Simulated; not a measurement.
# Simulated STM of Fe(110)-(rectangular two-atom cell)-Br, longbridge site, part 3 of 3

What would an STM show on Fe(110)-(rectangular two-atom cell)-Br, longbridge site at several biases?

Plane-wave DFT, PBE, built-in PAW (the session's first sound run).

So far, work function, upper face (eV): step 2 (relaxing the slab, PBE) 4.21; step 3 (images and spectra, PBE) 4.19; step 4 (another functional: hamiltonian.xc = "r2scan") 4.35; step 5 (another functional: hamiltonian.xc = "rpbe") 4.09.

## (6) A changed input

This step: plane-wave DFT, PBE, built-in PAW; Tersoff-Hamann images.

A run with a changed input: it repeats the earlier run that gave the images with kpoints.mp_grid.grid from [16, 20, 1] to [4, 5, 1]; its output block differs too.

The input, input.yaml:

```yaml
crystal:
  lattice:
    - [4.058792924, 0.0, 0.0]
    - [0.0, 2.87, 0.0]
    - [0.0, 0.0, 25.2201347418]
  atoms:
    - { symbol: Fe, position: [0.0, 0.0, 0.3370322993], spin: 2.5 }
    - { symbol: Fe, position: [0.5, 0.5, 0.3370322993], spin: 2.5 }
    - { symbol: Fe, position: [0.0, 0.5, 0.4174996117], spin: 2.5 }
    - { symbol: Fe, position: [0.5, 0.0, 0.4174996117], spin: 2.5 }
    - { symbol: Fe, position: [0.0, 0.0, 0.4966331637], spin: 2.5 }
    - { symbol: Fe, position: [0.5, 0.5, 0.4972835876], spin: 2.5 }
    - { symbol: Fe, position: [0.0, 0.5, 0.5747668014], spin: 2.5 }
    - { symbol: Fe, position: [0.5, 0.0, 0.5770910656], spin: 2.5 }
    - { symbol: Br, position: [0.0, 0.0, 0.654163292] }
magnetization:
  spin_polarized: true
kpoints:
  mp_grid: { grid: [4, 5, 1] }
hamiltonian:
  xc: pbe
scf:
  occupations: { method: fermi_dirac, width: 0.05 }
  convergence: { dr2_threshold: 1.0e-09 }
  n_extra_bands: 20
efield:
  axis: 3
  dipole_correction: true
  ramp_position: 0.97
  ramp_width: 0.06
output:
  band_densities: [{ e_range: [-0.7, 0] }, { e_range: [0, 0.7] }]
  write_potential: true
  write_density: true
  volumetric_format: npy
```

Run with:

```sh
> dft run input.yaml --threads 8 --pin off --max-ram 12288MiB --backend cpu --events-out ev --progress --plain --runs-dir out
```

Wall time 34 s (8 threads of Arm Neoverse N1, shared host); peak memory 1.4 GiB; 4.3 min of CPU time.

| quantity | this run | earlier run | difference |
| --- | --- | --- | --- |
| work function, upper face (eV) | 4.099 | 4.194 | -0.095 |
| work function, lower face (eV) | 4.771 | 4.724 | 0.046 |
| dipole along the normal (e·Å) | 0.04324 | 0.03411 | 0.0091 |
| total moment (μB) | 20.43 | 20.26 | 0.17 |
| decay constant at -0.7 V (Å⁻¹) | 1.188 | 1.226 | -0.038 |
| corrugation at -0.7 V, setpoint from 3 Å (Å) | 0.3947 | 0.4962 | -0.10 |
| corrugation at -0.7 V, setpoint from 3 Å, polarised tip (Å) | 0.4386 | 0.5641 | -0.13 |
| decay constant at +0.7 V (Å⁻¹) | 1.138 | 1.131 | 0.0077 |
| corrugation at +0.7 V, setpoint from 3 Å (Å) | 0.5412 | 0.4543 | 0.087 |

What moves beyond 0.01 in its unit (for the dipole 0.5 % and 5e-5 e·Å, for corrugations under 0.1 Å a tenth of their size): dipole along the normal (+0.00913 e·Å), corrugation at -0.7 V, setpoint from 3 Å, polarised tip (-0.125 Å), corrugation at -0.7 V, setpoint from 3 Å (-0.102 Å), work function, upper face (-0.0954 eV) and corrugation at +0.7 V, setpoint from 3 Å (+0.0869 Å), among others.

The change shows in the results, which are not taken further.

## (7) Varying the input

Another changed input: it repeats the earlier run that gave the images with efield.amplitude to -0.05 and efield.dipole_correction from true to false; its output block differs too.

input.yaml: that of step 6 with these lines changed.

```diff
@@ -18,3 +18,3 @@
 kpoints:
-  mp_grid: { grid: [4, 5, 1] }
+  mp_grid: { grid: [16, 20, 1] }
 hamiltonian:
@@ -27,5 +27,6 @@
   axis: 3
-  dipole_correction: true
+  dipole_correction: false
   ramp_position: 0.97
   ramp_width: 0.06
+  amplitude: -0.05
 output:
```

Wall time 5.9 min (8 threads); peak memory 5 GiB; 47 min of CPU time.

```
                                                   quantity   this run  earlier run  difference
                              dipole along the normal (e·Å)  -0.001148      0.03411      -0.035
                                          total moment (μB)      20.26        20.26      0.0019
                             decay constant at -0.7 V (Å⁻¹)      1.204        1.226      -0.022
               corrugation at -0.7 V, setpoint from 3 Å (Å)     0.4978       0.4962      0.0016
corrugation at -0.7 V, setpoint from 3 Å, polarised tip (Å)     0.5665       0.5641      0.0024
                             decay constant at +0.7 V (Å⁻¹)      1.107        1.131      -0.024
               corrugation at +0.7 V, setpoint from 3 Å (Å)     0.4557       0.4543      0.0013
```

The applied field differs between the two, so the dipoles differ in any case.

With the dipole correction off, the periodic images add a field of their own to the typed one.

Besides the dipole, what moves beyond 0.01 in its unit (for the dipole 0.5 % and 5e-5 e·Å, for corrugations under 0.1 Å a tenth of their size): decay constant at +0.7 V (-0.0236 Å⁻¹) and decay constant at -0.7 V (-0.022 Å⁻¹).

These numbers are not those of the isolated slab.

## (8) Outcome

```
work function                                                         : 4.19 eV
filled states, sample bias -0.2 V, setpoint the mean density at 3 Å   : corrugation 0.47 Å, highest over Br
filled states, sample bias -0.2 V, setpoint the mean density at 4.5 Å : corrugation 0.17 Å, highest over Br
filled states, sample bias -0.7 V, setpoint the mean density at 3 Å   : corrugation 0.50 Å, highest over Br
filled states, sample bias -0.7 V, setpoint the mean density at 4.5 Å : corrugation 0.19 Å, highest over Br
filled states, sample bias -1.5 V, setpoint the mean density at 3 Å   : corrugation 0.44 Å, highest over Br
filled states, sample bias -1.5 V, setpoint the mean density at 4.5 Å : corrugation 0.17 Å, highest over Br
empty states, sample bias +0.2 V, setpoint the mean density at 3 Å    : corrugation 0.45 Å, highest over Br
empty states, sample bias +0.2 V, setpoint the mean density at 4.5 Å  : corrugation 0.16 Å, highest over Br
empty states, sample bias +0.7 V, setpoint the mean density at 3 Å    : corrugation 0.45 Å, highest over Br
empty states, sample bias +0.7 V, setpoint the mean density at 4.5 Å  : corrugation 0.18 Å, highest over Br
empty states, sample bias +1.5 V, setpoint the mean density at 3 Å    : corrugation 0.37 Å, highest over Br
empty states, sample bias +1.5 V, setpoint the mean density at 4.5 Å  : corrugation 0.11 Å, highest over Br
```

**Reading.** The bright spots lie over Br in the filled states and over Br in the empty states, with corrugations from 0.11 to 0.50 Å. Between 3 and 5 Å the density falls as exp(−2κz) with κ from 1.06 to 1.26 Å⁻¹, so the current drops by a factor of 8.4 to 13 per ångström. A spin-polarised tip changes the corrugation; over all biases run the largest change is from 0.47 to 0.54 Å. The Tersoff-Hamann model takes an s-wave tip and leaves out forces between tip and sample. The in-plane cell was held at the value typed in, not relaxed. The magnetic order is the one reached from the typed start; other orders were not compared. Spin-orbit coupling is left out.

[Logs are printed without paths, hosts, clocks, repeated set-up lines and the standing remarks that a program may print on its own settings, such as how far it seeks lower states.]

[Hosts, paths, dates, database ids (printed as entryN), source tags and the programs' standing remarks are cut or masked in the printed files.]
